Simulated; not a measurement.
## Phonons of Ti-W stack of (111) layers

The plan: relax Ti-W stack of (111) layers, check its phonons, and, if the lattice is stable, compute its Eliashberg function and ρ(T).

Method: DFT LDA, scalar-relativistic, plane waves, PAW; PAW set soft_1.

### Step 1. Set-up

The cell holds 2 atoms: 1 Ti and 1 W. Cell: a = 2.815 Å, b = 2.815 Å, c = 13.299 Å, α = 90.0°, β = 90.0°, γ = 120.0°. Vacuum lies along c.

### Step 2. Relaxation

The structure is brought to rest under this functional.

File input.yaml:

```yaml
crystal:
  lattice:
    - [2.81524, 0.0, 0.0]
    - [-1.40762, 2.43807, 0.0]
    - [0.0, 0.0, 13.29863]
  atoms:
    - { symbol: Ti, position: [0.0, 0.0, 0.41357632] }
    - { symbol: W, position: [0.33333333, 0.66666667, 0.58642368] }
  periodic: [true, true, false]
kpoints:
  mp_grid: { grid: [12, 12, 1] }
hamiltonian:
  xc: lda
  pseudopotentials: { kind: paw, paw: { folder: soft_1 }, xc_functional: pbe }
scf:
  occupations: { method: gaussian, width: 0.1 }
output:
  forces: true
  stress: true
  eigenvalues: true
relax:
  adjacent_minimum: "off"
  f_tol: 0.005
  max_steps: 80
  cell: { stress_2d_tol: 0.02 }
```

Started as:

```sh
dft run input.yaml --threads 4 --pin off --max-ram 12288MiB --backend cpu --events-out ev --progress --plain --runs-dir out
```

Numbers of over 12 decimals in the logs are rounded to 6 here.

Output:

```text
Warning: crystal.periodic: the lattice vector that does not repeat stood 0.000° off the slab's normal, 13.299 Å along it as the deck builds it. The run solves the slab on a vector along the normal, 28.397 Å long, with every atom where it was (on the deck's vector they left 11.00 Å outside them, and the widest stretch free of ions among them is 2.30 Å). A fractional position that the run reports is one of the run's ce [...]
crystal.periodic: the lattice vector that does not repeat stood 0.000° off the slab's normal, 13.299 Å along it as the deck builds it. The run solves the slab on a vector along the normal, 28.397 Å long, with every atom where it was (on the deck's vector they left 11.00 Å outside them, and the widest stretch free of ions among them is 2.30 Å). A fractional position that the run reports is one of the run's cell, which [...]
Engine: dft, aarch64-unknown-linux-gnu
Pseudopotentials: kind: paw
Pseudopotential: Ti, paw, valence charge 12, recommended cutoff 420 eV (normal), soft_1/Ti.paw
Pseudopotential: W, paw, valence charge 14, recommended cutoff 420 eV (normal), soft_1/W.paw
Functional definition: SPW92
  exchange = slater_x
  correlation = pw_c
Crystal: 2 atoms, lattice volume = 194.912 Å³
Basis set: ecut = 420 eV, 3875 PW (Γ)
Bands: 17, of which v1, the nominal top of the filled ones, is band 13 counted from 1 (12 counted from 0)
Symmetry: 6 space group operations
Space group: P3m1 (ITA 156), of the structure as read, at distance tolerance 5.8e-5 Å
k-points: 19 of 144 (time reversal used)
Non-local potential: Ti, projectors of the file, l = 0: 3, l = 1: 2, l = 2: 3, l = 3: 1
Non-local potential: W, projectors of the file, l = 0: 3, l = 1: 2, l = 2: 2, l = 3: 1
PAW form: soft (Blöchl's): semilocal exchange-correlation on the pseudo side does not see the compensation charge
PAW frozen core: Ti, regenerated for the run's functional, and the local potential with it (the file was generated under x = pbe(κ = 0.804, μ = 0.219515), c = pbe(β = 0.066725))
PAW frozen core: W, regenerated for the run's functional, and the local potential with it (the file was generated under x = pbe(κ = 0.804, μ = 0.219515), c = pbe(β = 0.066725))
PAW one-centre angular grid: Ti, 590 points (default); XC on 64 Gauss nodes
PAW one-centre angular grid: W, 590 points (default); XC on 64 Gauss nodes
Initial density: superposition of atomic densities (neutral atoms: chi_scale 0, normalization atom)
Initial wavefunctions: pseudopotential atomic-orbital guess
Functional: x = slater, c = lda
SCF iter   1: F=—  HF=-12579.890189 eV  |F-HF|=—  |Δ(HF+E_count)|=         —  Δρ=2.79e-2  dr2=8.48e0  ethr=3.10e-3  ⟨swp⟩=12.3  Hψ=2785  notcnv=0
preconditioner: auto → LDOS  [metal: Δε(μ)=0.012 eV  Ē_g=3.751 eV  σ=0.100 eV  W_gap=0.07  n_scr=16 (ndim 8)  ℏωp=8.4 eV  f_vac=0.738  D(μ)=3.83/eV (n_scr^D=16)  β→1.0]
SCF iter   2: F=—  HF=-12578.799675 eV  |F-HF|=—  |Δ(HF+E_count)|=    1.09e0  Δρ=2.29e-2  dr2=4.06e0  ethr=3.10e-3  ⟨swp⟩=5.5  Hψ=1232  notcnv=0  defer=2
SCF iter   3: F=—  HF=-12578.257732 eV  |F-HF|=—  |Δ(HF+E_count)|=   5.42e-1  Δρ=5.68e-3  dr2=3.32e-1  ethr=3.10e-3  ⟨swp⟩=3.9  Hψ=964  notcnv=0  defer=1
SCF iter   4: F=—  HF=-12578.213460 eV  |F-HF|=—  |Δ(HF+E_count)|=   4.43e-2  Δρ=1.92e-3  dr2=3.20e-2  ethr=1.28e-3  ⟨swp⟩=3.1  Hψ=593  notcnv=0  defer=1
SCF iter   5: F=—  HF=-12578.209464 eV  |F-HF|=—  |Δ(HF+E_count)|=   4.00e-3  Δρ=8.15e-4  dr2=7.25e-3  ethr=1.23e-4  ⟨swp⟩=3.7  Hψ=700  notcnv=0  defer=1
SCF iter   6: F=—  HF=-12578.209606 eV  |F-HF|=—  |Δ(HF+E_count)|=   1.42e-4  Δρ=3.22e-4  dr2=1.45e-3  ethr=2.79e-5  ⟨swp⟩=1.9  Hψ=408  notcnv=0  defer=1
SCF iter   7: F=—  HF=-12578.209581 eV  |F-HF|=—  |Δ(HF+E_count)|=   2.58e-5  Δρ=6.76e-5  dr2=1.87e-5  ethr=5.59e-6  ⟨swp⟩=2.3  Hψ=458  notcnv=0  defer=1
SCF iter   8: F=—  HF=-12578.209676 eV  |F-HF|=—  |Δ(HF+E_count)|=   9.51e-5  Δρ=3.70e-5  dr2=4.57e-6  ethr=7.19e-8  ⟨swp⟩=4.2  Hψ=824  notcnv=0  defer=1
SCF iter   9: F=—  HF=-12578.209677 eV  |F-HF|=—  |Δ(HF+E_count)|=   1.24e-6  Δρ=1.09e-5  dr2=5.14e-7  ethr=1.76e-8  ⟨swp⟩=3.3  Hψ=667  notcnv=0  defer=1
SCF iter  10: F=-12578.209678 eV  HF=-12578.209678 eV  |F-HF|=1.18e-7  |Δ(HF+E_count)|=   5.31e-7  Δρ=3.53e-6  dr2=3.57e-8  ethr=3.85e-10  ⟨swp⟩=13.4  Hψ=2249  notcnv=0
SCF 1 converged in 10 iterations: F = -12578.209678 eV  dr2 = 3.57e-8
  greatest PAW one-centre occupation: 0.999 electrons in one spin orbital (limit 2), on the W atom at site 1 (counted from 0), in its partial waves of l = 0
relax step   1: F+E_penalty+E_count = -12578.20967767 eV  Δ(F+E_penalty+E_count) = +0.000e0 eV  max|allowed force component| = 1.779e-1 eV/Å  Δτ_max = 0.0000 Å  P = -11.164 N/m  Ω = 194.912 Å³  fix = [c, alpha, beta]  reactions: c +0.000 N/m  (10 SCF iters, dr2 threshold 1.00e-7 eV, accepted)
Crystal: 2 atoms, lattice volume = 176.362 Å³
Basis set: ecut = 420 eV, 3509 PW (Γ)
Initial density: handed on by an earlier stage of this run
Initial wavefunctions: those handed on with the density
SCF iter   1: F=—  HF=-12578.500918 eV  |F-HF|=—  |Δ(HF+E_count)|=         —  Δρ=8.62e-3  dr2=1.08e0  ethr=3.10e-3  ⟨swp⟩=14.2  Hψ=2758  notcnv=0
preconditioner: auto → LDOS  [metal: Δε(μ)=0.009 eV  Ē_g=3.776 eV  σ=0.100 eV  W_gap=0.05  n_scr=16 (ndim 8)  ℏωp=8.8 eV  f_vac=0.747  D(μ)=4.84/eV (n_scr^D=20)  β→1.0]
SCF iter   2: F=—  HF=-12578.453421 eV  |F-HF|=—  |Δ(HF+E_count)|=   4.75e-2  Δρ=3.15e-3  dr2=5.29e-2  ethr=3.10e-3  ⟨swp⟩=2.2  Hψ=544  notcnv=0  defer=4
SCF iter   3: F=—  HF=-12578.454150 eV  |F-HF|=—  |Δ(HF+E_count)|=   7.29e-4  Δρ=1.30e-3  dr2=1.48e-2  ethr=2.04e-4  ⟨swp⟩=3.6  Hψ=697  notcnv=0  defer=3
SCF iter   4: F=—  HF=-12578.453124 eV  |F-HF|=—  |Δ(HF+E_count)|=   1.03e-3  Δρ=3.94e-4  dr2=1.21e-3  ethr=5.69e-5  ⟨swp⟩=3.2  Hψ=548  notcnv=0  defer=3
SCF iter   5: F=—  HF=-12578.452969 eV  |F-HF|=—  |Δ(HF+E_count)|=   1.54e-4  Δρ=1.39e-4  dr2=7.44e-5  ethr=4.66e-6  ⟨swp⟩=3.8  Hψ=691  notcnv=0  defer=3
SCF iter   6: F=—  HF=-12578.453066 eV  |F-HF|=—  |Δ(HF+E_count)|=   9.72e-5  Δρ=5.34e-5  dr2=1.91e-5  ethr=2.86e-7  ⟨swp⟩=3.4  Hψ=615  notcnv=0  defer=3
SCF iter   7: F=—  HF=-12578.453068 eV  |F-HF|=—  |Δ(HF+E_count)|=   1.20e-6  Δρ=1.80e-5  dr2=1.55e-6  ethr=7.35e-8  ⟨swp⟩=2.8  Hψ=461  notcnv=0  defer=3
SCF iter   8: F=-12578.453068 eV  HF=-12578.453068 eV  |F-HF|=2.12e-8  |Δ(HF+E_count)|=   6.30e-7  Δρ=7.73e-6  dr2=1.69e-7  ethr=7.69e-10  ⟨swp⟩=16.3  Hψ=2374  notcnv=0
SCF 2 converged in 8 iterations: F = -12578.453068 eV  dr2 = 1.69e-7
[...]
preconditioner: auto → LDOS  [metal: Δε(μ)=0.027 eV  Ē_g=3.762 eV  σ=0.100 eV  W_gap=0.15  n_scr=16 (ndim 8)  ℏωp=8.9 eV  f_vac=0.745  D(μ)=5.01/eV (n_scr^D=20)  β→1.0]
SCF iter   2: F=—  HF=-12578.505397 eV  |F-HF|=—  |Δ(HF+E_count)|=   1.38e-2  Δρ=3.48e-3  dr2=8.74e-2  ethr=1.42e-3  ⟨swp⟩=3.2  Hψ=663  notcnv=0
SCF iter   3: F=—  HF=-12578.495390 eV  |F-HF|=—  |Δ(HF+E_count)|=   1.00e-2  Δρ=9.42e-4  dr2=1.40e-2  ethr=3.36e-4  ⟨swp⟩=4.1  Hψ=819  notcnv=0
SCF iter   4: F=—  HF=-12578.494640 eV  |F-HF|=—  |Δ(HF+E_count)|=   7.50e-4  Δρ=2.70e-4  dr2=6.86e-4  ethr=5.37e-5  ⟨swp⟩=2.1  Hψ=530  notcnv=0
SCF iter   5: F=—  HF=-12578.494701 eV  |F-HF|=—  |Δ(HF+E_count)|=   6.09e-5  Δρ=1.10e-4  dr2=2.54e-5  ethr=2.64e-6  ⟨swp⟩=3.5  Hψ=649  notcnv=0
SCF iter   6: F=—  HF=-12578.494778 eV  |F-HF|=—  |Δ(HF+E_count)|=   7.72e-5  Δρ=5.10e-5  dr2=5.02e-6  ethr=9.77e-8  ⟨swp⟩=4.0  Hψ=765  notcnv=0
SCF iter   7: F=—  HF=-12578.494780 eV  |F-HF|=—  |Δ(HF+E_count)|=   2.01e-6  Δρ=1.76e-5  dr2=1.75e-6  ethr=1.93e-8  ⟨swp⟩=3.5  Hψ=636  notcnv=0
SCF iter   8: F=-12578.494781 eV  HF=-12578.494781 eV  |F-HF|=4.55e-9  |Δ(HF+E_count)|=   6.82e-7  Δρ=4.70e-6  dr2=1.04e-7  ethr=7.69e-10  ⟨swp⟩=12.0  Hψ=2394  notcnv=0
SCF 3 converged in 8 iterations: F = -12578.494781 eV  dr2 = 1.04e-7
relax step   3: F+E_penalty+E_count = -12578.49478064 eV  Δ(F+E_penalty+E_count) = -4.171e-2 eV  max|allowed force component| = 1.874e-1 eV/Å  Δτ_max = 0.0455 Å  P = +0.511 N/m  Ω = 173.988 Å³  energy of the carried Pulay correction = +7.958e-4 eV  fix = [c, alpha, beta]  reactions: c +0.000 N/m  (8 SCF iters, dr2 threshold 2.00e-7 eV, accepted)
[...]
relax step   4: F+E_penalty+E_count = -12578.49725323 eV  Δ(F+E_penalty+E_count) = -2.473e-3 eV  max|allowed force component| = 2.755e-3 eV/Å  Δτ_max = 0.0126 Å  P = -0.098 N/m  Ω = 174.252 Å³  energy of the carried Pulay correction = +7.852e-4 eV  fix = [c, alpha, beta]  reactions: c -0.000 N/m  (7 SCF iters, dr2 threshold 2.00e-7 eV, accepted)
[...]
relax step   5: F+E_penalty+E_count = -12578.49727475 eV  Δ(F+E_penalty+E_count) = -2.151e-5 eV  max|allowed force component| = 8.046e-4 eV/Å  Δτ_max = 0.0007 Å  P = +0.029 N/m  Ω = 174.079 Å³  energy of the carried Pulay correction = +7.922e-4 eV  fix = [c, alpha, beta]  reactions: c +0.000 N/m  (6 SCF iters, dr2 threshold 1.60e-8 eV, accepted)
[...]
relax step   6: F+E_penalty+E_count = -12578.49727456 eV  Δ(F+E_penalty+E_count) = +1.851e-7 eV  max|allowed force component| = 8.449e-5 eV/Å  Δτ_max = 0.0002 Å  P = +0.001 N/m  Ω = 174.118 Å³  energy of the carried Pulay correction = +7.906e-4 eV  fix = [c, alpha, beta]  reactions: c +0.000 N/m  (5 SCF iters, dr2 threshold 1.36e-9 eV, accepted)
Initial wavefunctions: pseudopotential atomic-orbital guess (no wavefunctions were taken with the density)
iter 1 solved again at ethr=8.16e-6 eV; its pass at ethr=3.10e-3 eV (dr2=2.12e-3 eV) is discarded
SCF iter   1: F=—  HF=-12578.496516 eV  |F-HF|=—  |Δ(HF+E_count)|=         —  Δρ=6.14e-5  dr2=8.93e-7  ethr=8.16e-6  ⟨swp⟩=4.6  Hψ=3763  notcnv=0
eigensolver tolerance schedule: the retry pair's looser diagonalisation over-reported the residual by 2374.54 of it (diagonalisation noise at an unbounded share of the residual, at the tolerance the schedule requests for it); recorded, not acted on — ethr = c·dr2/N_el stays at c = 1.0e-1
SCF iter   2: F=—  HF=-12578.496520 eV  |F-HF|=—  |Δ(HF+E_count)|=   3.27e-6  Δρ=5.86e-6  dr2=1.56e-7  ethr=3.43e-9  ⟨swp⟩=5.7  Hψ=1108  notcnv=0
SCF iter   3: F=—  HF=-12578.496520 eV  |F-HF|=—  |Δ(HF+E_count)|=   3.23e-8  Δρ=2.74e-6  dr2=7.82e-8  ethr=6.02e-10  ⟨swp⟩=3.2  Hψ=670  notcnv=0
SCF iter   4: F=—  HF=-12578.496520 eV  |F-HF|=—  |Δ(HF+E_count)|=   2.67e-8  Δρ=1.28e-6  dr2=1.25e-8  ethr=3.01e-10  ⟨swp⟩=3.5  Hψ=630  notcnv=0
SCF iter   5: F=—  HF=-12578.496520 eV  |F-HF|=—  |Δ(HF+E_count)|=   1.03e-8  Δρ=3.70e-7  dr2=7.88e-10  ethr=4.80e-11  ⟨swp⟩=3.9  Hψ=662  notcnv=0
SCF iter   6: F=—  HF=-12578.496520 eV  |F-HF|=—  |Δ(HF+E_count)|=   1.43e-9  Δρ=1.08e-7  dr2=7.70e-11  ethr=3.03e-12  ⟨swp⟩=3.6  Hψ=675  notcnv=0
SCF iter   7: F=—  HF=-12578.496520 eV  |F-HF|=—  |Δ(HF+E_count)|=  2.71e-10  Δρ=2.83e-8  dr2=4.25e-12  ethr=1.00e-12  ⟨swp⟩=1.9  Hψ=407  notcnv=0
SCF iter   8: F=-12578.496520 eV  HF=-12578.496520 eV  |F-HF|=4.37e-11  |Δ(HF+E_count)|=  2.55e-11  Δρ=1.10e-8  dr2=2.99e-13  ethr=1.00e-12  ⟨swp⟩=13.7  Hψ=2418  notcnv=0
SCF 7 converged in 8 iterations: F = -12578.496520 eV  dr2 = 2.99e-13
relax step   7: F+E_penalty+E_count = -12578.49651984 eV  Δ(F+E_penalty+E_count) = +7.547e-4 eV  max|allowed force component| = 2.950e-4 eV/Å  Δτ_max = 0.0000 Å  P = -0.001 N/m  Ω = 174.118 Å³  fix = [c, alpha, beta]  reactions: c -0.000 N/m  stress off target by 6.34e-4 N/m on what of the cell is left free  SCF on the basis re-selected at this cell (its energy is not comparable with the rows above)  (8 SCF iters)
basis re-selected at this cell: Δ(F+E_penalty+E_count) = +7.547e-4 eV, ΔP = -0.001 N/m vs the last step (what re-selecting the basis moved, of the pressure what is left beyond the Pulay correction that the steps carried, after the strain that the cell walked since its last selection, with what the two solves' SCF thresholds leave and, on support functions, any second-order correction that the steps lacked; it is no measure of the basis error at this ecutwfc). The dense FFT grid was sized anew with the basis: this SCF ran on 18×18×192 points, the steps before it on 20×20×192, so part of this shift can come from that change (see relax.cell in the input reference). [rest of the remark cut]
SCF converged after 8 iterations
Free energy (F): -12578.496520 eV
Harris-Foulkes:  -12578.496520 eV  (|F-HF|=4.37e-11)
Internal energy: -12578.467777 eV  (E = F + TS)
E sigma→0 (E₀):  -12578.482149 eV
Entropy (-TS):   -0.028742 eV (-14.371 meV/atom)
Fermi energy:    -5.102286 eV
--- Per-component energies (eV) ---
  E_band       = -835.656045
  E_kinetic    = 707.899818
  E_local      = -57575.591052  (includes V_loc(G=0)·N_el)
  E_nonlocal   = 47.516268
  E_hartree    = 28352.636947
  E_xc         = -380.332949
  E_vxc        = -375.659334  (∫ρ·V_xc dr)
  E_paw        = -9319.949847  (= ΣΔE_a)
  E_vpaw       = -345.095721  (= ΣTr[D̂ρ^β])
  E_aug_tail   = 0.000063  (compensation charges beyond the density's cutoff)
  E_ewald      = 25588.743773
  E_core_change = 0.609200  (= ΣΔE_core)
  E_smearing   = -0.028742  (= −TS)
  E_closure    = -0.000000  (closes the sum)
  Σ components = -12578.496520   (vs F -12578.496520, Δ=0.00e0)
--- Forces (eV/Å), atoms counted from 1 ---
  atom   1  Ti    -0.00000000     0.00000000    -0.00036102
  atom   2  W     -0.00000000    -0.00000000     0.00022907
  max |Σ_I F_I| component: 1.32e-4 eV/Å
--- 2D stress c σ (N/m, compression-positive) ---
       -0.000634       0.000000       0.000000
        0.000000      -0.000634      -0.000000
        0.000000      -0.000000      -0.000000
  P = ½ c Tr σ = -0.0006 N/m
--- Band table (eV; the first three rows and the last of 19) ---
  k-point 0: bands = [... 9 lower, -9.6267, -6.6064, -5.5603, -5.3470, -5.3470, -4.9023, -4.0600, -4.0600]
  k-point 1: bands = [... 9 lower, -9.3764, -6.5092, -5.7579, -5.4608, -5.1025, -5.0358, -4.2110, -3.8796]
  k-point 2: bands = [... 9 lower, -8.7324, -6.4663, -6.2281, -5.9542, -5.0526, -4.4827, -4.1429, -3.3843]
  k-point 18: bands = [... 9 lower, -7.1925, -6.4304, -6.1142, -6.1031, -4.9569, -4.9366, -3.3341, -2.0882]
--- Relaxed structure (6 steps of the walk, 6 accepted, 1 SCFs on fresh bases) ---
  F+E_penalty+E_count = -12578.49651984 eV   max|allowed force component| = 2.950e-4 eV/Å   (the final SCF, on the basis selected at the relaxed cell)
  cell:  # Å, volume = 174.1177 Å³
    - [2.660834, -1.142834041315173e-17, 0]
    - [-1.330417, 2.304350, 0]
    - [0, 0, 28.397266]
  atoms:
    - { symbol: Ti, position: [-1.8503717008154225e-17, -9.251858607474692e-18, 0.191972] }
    - { symbol: W, position: [0.333333, 0.666667, 0.276334] }
```

Wall time 27 s (4 threads of Arm Neoverse N1, shared host); peak memory 0.48 GiB.

Relaxation path:

| step | energy less that of the first step (eV) | largest force component (eV/Å) | volume (Å³) |
| --- | --- | --- | --- |
| 1 | 0.0000 | 0.1779 | 194.91 |
| 2 | -0.2434 | 0.7669 | 176.36 |
| 3 | -0.2851 | 0.1874 | 173.99 |
| 4 | -0.2876 | 0.0028 | 174.25 |
| 5 | -0.2876 | 0.0008 | 174.08 |
| 6 | -0.2876 | 0.0001 | 174.12 |
| 7* | -0.2868 | 0.0003 | 174.12 |

Relaxation steps marked * repeat the geometry before them on a plane-wave basis chosen anew for their cell, so energy and pressure can jump there.

The run keeps the 6 symmetry operations that it works with, so distortions that break them were not tested.

| cell as run | before | after | change |
| --- | --- | --- | --- |
| a (Å) | 2.815 | 2.661 | -5.5 % |
| b (Å) | 2.815 | 2.661 | -5.5 % |

The atoms that moved most (Å, along periodic axes as changes of fractional coordinates times the final cell, across vacuum about the mean position):

| atom | dx | dy | dz | length |
| --- | --- | --- | --- | --- |
| Ti1 | 0.000 | 0.000 | -0.049 | 0.049 |
| W2 | 0.000 | 0.000 | 0.049 | 0.049 |

The relaxed structure:

```
Ti W
1.0
     2.66083    0.00000    0.00000
    -1.33042    2.30435    0.00000
     0.00000    0.00000   28.39727
Ti W
1 1
Direct
  0.00000 0.00000 0.19197
  0.33333 0.66667 0.27633
```

Numbers from this step:

```yaml
metallic_on_mesh: yes
gap_on_the_k_mesh: 0 eV
```

The relaxation ends with a largest force component of 3.0e-4 eV/Å.

### Step 3. Tight relaxation

Phonons are second derivatives about the minimum, so the remaining forces must be small: the thresholds are tightened.

input.yaml, the sections that differ from step 2:

```yaml
crystal:
  lattice:
    - [2.6608343619, 0.0, 0.0]
    - [-1.330417181, 2.3043501527, 0.0]
    - [0.0, 0.0, 28.3972661742]
  atoms:
    - { symbol: Ti, position: [0.0, 0.0, 0.1919723721] }
    - { symbol: W, position: [0.3333333333, 0.6666666667, 0.2763343275] }
  periodic: [true, true, false]
scf:
  occupations: { method: methfessel_paxton, width: 0.2 }
relax:
  adjacent_minimum: "off"
  f_tol: 0.001
  max_steps: 60
  cell: { stress_2d_tol: 0.002 }
# kpoints, hamiltonian, output: as in step 2
```

Output:

```text
[the first part of the log is left out]
  E_xc         = -380.340873
  E_vxc        = -375.669783  (∫ρ·V_xc dr)
  E_paw        = -9319.956495  (= ΣΔE_a)
  E_vpaw       = -345.105198  (= ΣTr[D̂ρ^β])
  E_aug_tail   = 0.000063  (compensation charges beyond the density's cutoff)
  E_ewald      = 25594.080610
  E_core_change = 0.609200  (= ΣΔE_core)
  E_smearing   = -0.022569  (= −TS)
  E_closure    = 0.000000  (closes the sum)
  Σ components = -12578.490367   (vs F -12578.490367, Δ=0.00e0)
--- Forces (eV/Å), atoms counted from 1 ---
[...]
-0.000289       0.000000      -0.000000
        0.000000      -0.000289      -0.000000
       -0.000000      -0.000000      -0.000000
  P = ½ c Tr σ = -0.0003 N/m
--- Band table (eV; the first three rows and the last of 19) ---
[...]
--- Relaxed structure (4 steps of the walk, 3 accepted, 1 SCFs on fresh bases) ---
[...]
cell:  # Å, volume = 174.0900 Å³
    - [2.660623, 2.8865281568811164e-11, 0]
    - [-1.330311, 2.304167, 0]
    - [0, 0, 28.3972661742]
  atoms:
    - { symbol: Ti, position: [0, -2.7755575615628914e-17, 0.191979] }
    - { symbol: W, position: [0.333333, 0.666667, 0.276328] }
```

Elapsed: 20 s, on 4 threads; peak memory 0.44 GiB; 76 s of CPU time.

Little changed from the start: no atom moved by 0.005 Å and no cell edge by 0.1 %.

(Continued in part 2 of 3.)

[Logs are printed without paths, hosts, clocks, repeated set-up lines and the standing remarks that a program may print on its own settings, such as how far it seeks lower states.]

[Hosts, paths, dates, database ids (printed as entryN), source tags and the programs' standing remarks are cut or masked in the printed files.]
